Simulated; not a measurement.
# SnTe (puckered): the gap up the ladder of methods, part 2 of 2

Aim: the gap of SnTe (puckered) at several levels of theory on one structure, with the time that each takes.

Density functionals, hybrids and G0W0, plane waves, PAW. Known limits of the many-body steps: finite bands, screening cutoff and k mesh; no spin-orbit coupling in G0W0; screening cutoff under 40 eV in some runs.

So far. Step 4 (HSE06 on the 4×4×1 mesh): Over mesh and listed points the gap is 0.991 eV, direct, at k = (0.400, 0.000, 0.000). On the 4×4×1 mesh alone the same run gives 1.538 eV, so that mesh misses an edge of HSE06: 1.538 − 0.991 = +0.547 eV. HSE06 against PBE: 0.991 − 0.699 = +0.292 eV, with the same mesh, files and cutoff, and both edges at the same k points. The program's warnings for this run: xc potential rough in thin density.

In doubt: masses and optical values from hybrid runs of this build are listed as unsure, which bears on the screening that GW takes from such a start.

## (6) G0W0@HSE06, 4×4×1 mesh, 549 empty bands, screening to 42 eV, PAW set soft_1 files

This step: G0W0 on HSE06, plane waves, PAW; PAW set soft_1.

File input.yaml:

```yaml
crystal:
  lattice:
    - [4.6996032096, 0.0, 0.0]
    - [0.0, 4.544719793, 0.0]
    - [0.0, 0.0, 41.6]
  atoms:
    - { symbol: Sn, position: [0.0794067284, 0.25, 0.3905027063] }
    - { symbol: Sn, position: [0.5813456068, 0.75, 0.4603945484] }
    - { symbol: Te, position: [0.5175061868, 0.75, 0.3897058826] }
    - { symbol: Te, position: [0.0158126123, 0.25, 0.4604911314] }
    - { symbol: Sn, position: [0.9205932716, 0.75, 0.6094972937] }
    - { symbol: Sn, position: [0.4186543932, 0.25, 0.5396054516] }
    - { symbol: Te, position: [0.4824938132, 0.25, 0.6102941174] }
    - { symbol: Te, position: [0.9841873877, 0.75, 0.5395088686] }
  periodic: [true, true, false]
kpoints:
  mp_grid: { grid: [4, 4, 1] }
hamiltonian:
  xc: hse06
  pseudopotentials: { kind: paw, paw: { folder: soft_1 } }
scf:
  occupations: { method: fixed }
gw:
  n_empty_bands: 549
  ecut_chi: 42
  qp_bands: [v2, c2]
  qp_kpoints: band_edges
  screening: { model: contour_deformation }
```

Started as:

```
> dft run input.yaml --threads 3 --pin off --max-ram 92160MiB --backend cuda --events-out ev --progress --plain --runs-dir out --devices 1 --max-vram 13GiB
```

Numbers of over 12 decimals in the logs are rounded to 6 here.

What it wrote:

```text
GPUs: using 1 of 1 available (devices: 1).
[...]
GPU FFT provider: cuFFT
GPU libraries: cuBLAS 13.8.2, cuFFT 12.4.0, cuSOLVER 12.3.4
Crystal: 8 atoms, lattice volume = 888.509 Å³
Basis set: ecut = 420 eV, 17335 PW (Γ)
Bands: 72, of which v1, the nominal top of the filled ones, is band 60 counted from 1 (59 counted from 0)
Symmetry: 4 space group operations
[...]
k-points: 9 of 16
[...]
1    61     -3.0269    -6.9185    -2.9207    -9.9874  0.7618    -2.8781    -2.8787  root
     1    62     -2.5823    -7.8685    -3.0465   -11.1772  0.7579    -2.3182    -2.3200  root
[...]
6    59     -4.8215   -13.7164     0.5399   -13.3519  0.7513    -4.6468    -4.6461  root
     6    60     -4.7804   -13.4328     0.4217   -13.1792  0.7580    -4.6130    -4.6124  root
     6    61     -3.2423    -8.9975    -2.4552   -11.7253  0.7602    -2.9681    -2.9697  root
     6    62     -3.0870    -8.0372    -2.8481   -11.1604  0.7588    -2.8101    -2.8120  root
[key lines of the parts left out:]
Free energy (F): -52053.337666 eV
Fermi energy:    -4.780410 eV
```

Run time: 4.2 min. Hardware: 1 × NVIDIA H100 80GB HBM3 (shared by 6 runs) with 3 threads of AMD EPYC 7R13 (Zen 3), shared host; peak memory 4.6 GiB.

This step gave:

* bands summed: 609
* plane waves in the screening matrix: 591
* G0W0 gap over the corrected points: 1.587 eV
* k of the valence top: -0.5, 0, 0
* k of the conduction bottom: 0.25, 0, 0
* starting gap on the mesh: 1.538 eV
* Z at the valence top: 0.7580
* Z at the conduction bottom: 0.7634
* least direct G0W0 gap over the corrected points: 1.643 eV

Over 6 of 9 irreducible mesh points the G0W0 gap is 1.587 eV, from k = (-0.500, 0.000, 0.000) to k = (0.250, 0.000, 0.000). The HSE06 gap of this run on the mesh is 1.538 eV. Other states bound it: the two that bound the G0W0 gap lie 1.614 eV apart in HSE06, so state for state the correction is 1.587 − 1.614 = −0.027 eV, while gap against gap it is 1.587 − 1.538 = +0.049 eV. G0W0@HSE06 against G0W0@PBE with 1241 bands: 1.587 − 1.479 = +0.108 eV. The runs also differ in empty bands (1181 and 549) and screening cutoff (eV) (70.0 and 42), so how much of this comes from the start alone is not known.

## (7) The ladder

Each gap is the least one over the points named; times are wall times on shared hosts, not benchmarks. A G0W0 time includes the run's own self-consistent start. Runs with listed points see these and the mesh alone, so an edge that moves elsewhere is missed. Rows marked * are further runs, not shown as steps, whose inputs differ from the G0W0 step on the same start in the columns given; solver thresholds can differ too.

```tsv
level	mesh	files, cutoff	bands summed, screening	points	gap (eV)	valence top	conduction bottom	least direct gap (eV)	time
PBE	4×4×1	soft_1 PAW, 420 eV	-	mesh and path	0.699	(0.400, 0.000, 0.000)	(0.400, 0.000, 0.000)	0.699	15 s
PBE+SOC	4×4×1	soft_1 PAW, 420 eV	-	mesh and listed points	0.607	(0.400, 0.000, 0.000)	(0.400, 0.000, 0.000)	0.607	14 s
HSE06	4×4×1	soft_1 PAW, 420 eV	-	mesh and listed points	0.991	(0.400, 0.000, 0.000)	(0.400, 0.000, 0.000)	0.991	89 s
G0W0@PBE*	4×4×1	soft_1 PAW, 420 eV	532, 38 eV	6 of 9 irreducible mesh points	1.379	(-0.500, 0.000, 0.000)	(0.250, 0.000, 0.000)	1.487	36 s
G0W0@PBE	4×4×1	soft_1 PAW, 420 eV	1241, 70 eV	6 of 9 irreducible mesh points	1.479	(-0.500, 0.000, 0.000)	(0.250, 0.000, 0.000)	1.516	98 s
G0W0@HSE06	4×4×1	soft_1 PAW, 420 eV	609, 42 eV	6 of 9 irreducible mesh points	1.587	(-0.500, 0.000, 0.000)	(0.250, 0.000, 0.000)	1.643	4.2 min
```

## (8) Summary of results

* PBE, over mesh and path: 0.699 eV
* PBE+SOC, over mesh and listed points: 0.607 eV
* HSE06, over mesh and listed points: 0.991 eV
* G0W0@PBE (1241 bands, 4×4×1), over 6 of 9 irreducible mesh points: 1.479 eV
* G0W0@HSE06, over 6 of 9 irreducible mesh points: 1.587 eV
* known limits: finite bands, screening cutoff and k mesh; no spin-orbit coupling in G0W0; screening cutoff under 40 eV in some runs

**Reading.** The rows run from 0.607 eV (PBE+SOC) to 1.587 eV (G0W0@HSE06). They differ in bands and screening cutoff of G0W0 and the points over which the gap was sought as well as in level, so only pairs that share these are like for like. PBE+SOC against PBE: 0.607 − 0.699 = −0.092 eV, with the same mesh, set of files (read in its fully relativistic form for the spin-orbit run) and cutoff, and both edges at the same k points. The spin-orbit run sees mesh and listed points alone, so its gap is an upper bound: the coupling can move an edge off these points, and the change over the zone, its sign included where it is small, is not known. HSE06 against PBE: 0.991 − 0.699 = +0.292 eV, with the same mesh, files and cutoff, and both edges at the same k points. G0W0@PBE (1241 bands, 4×4×1) moves the gap of its own start on the mesh by 1.479 − 1.252 = +0.227 eV, between the same two levels. Over mesh and path, PBE puts the valence top at k = (0.400, 0.000, 0.000) and conduction bottom at k = (0.400, 0.000, 0.000), where no G0W0 correction was computed. The G0W0 gap over the whole zone is therefore not known from this run; at its settings it can only be equal to or under the 1.479 eV found, and no correction is carried over from another point. For the start itself the gap is 0.699 eV over mesh and path and 1.252 eV on the mesh of the G0W0 run. G0W0@HSE06 moves the gap of its own start on the mesh by 1.587 − 1.538 = +0.049 eV, with other states at the edges (they lie 1.614 eV apart at the start). Over mesh and listed points, HSE06 puts the valence top at k = (0.400, 0.000, 0.000) and conduction bottom at k = (0.400, 0.000, 0.000), where no G0W0 correction was computed. The G0W0 gap over the whole zone is therefore not known from this run; at its settings it can only be equal to or under the 1.587 eV found, and no correction is carried over from another point. For the start itself the gap is 0.991 eV over mesh and listed points and 1.538 eV on the mesh of the G0W0 run. What spin-orbit coupling does to the G0W0 levels was not computed, so no sum with the G0W0 gap is formed. For G0W0@PBE: from 532 bands and 38 eV to 1241 bands and 70 eV the gap moves by 1.479 − 1.379 = +0.100 eV; bands and screening cutoff rise together, so their parts are not told apart. Two runs can't test a law of convergence, so the limit is not known. The other G0W0 rows are shown at one basis each (609 bands), so their distance from the limit is not known here. For G0W0@PBE (1241 bands, 4×4×1): the program's warnings for this run: eigensolver not converged. The G0W0 runs are scalar-relativistic. No pair of G0W0 runs that differ in the mesh alone is shown (4×4×1 is a supercell whose nearest images lie 18 Å apart), so the error from the mesh is not known here. G0W0 is shown with one set of atomic data (soft_1 PAW), so the error from the files is not known here. A screening cutoff under 40 eV is crude: G0W0@PBE with 532 bands at 38 eV.

[Paths, hosts, dates, memory and timing lines, banners, echoed tables and standing remarks are left out of the program output.]

[Logs are printed without paths, hosts, clocks, repeated set-up lines and the standing remarks that a program may print on its own settings, such as how far it seeks lower states.]

[Runs of the session that timed out or met a known fault of the program may be left out.]

[Cells called generated may have been cut or substituted from an entry of the Crystallography Open Database or the Materials Project.]

[Hosts, paths, dates, database ids (printed as entryN), source tags and the programs' standing remarks are cut or masked in the printed files.]
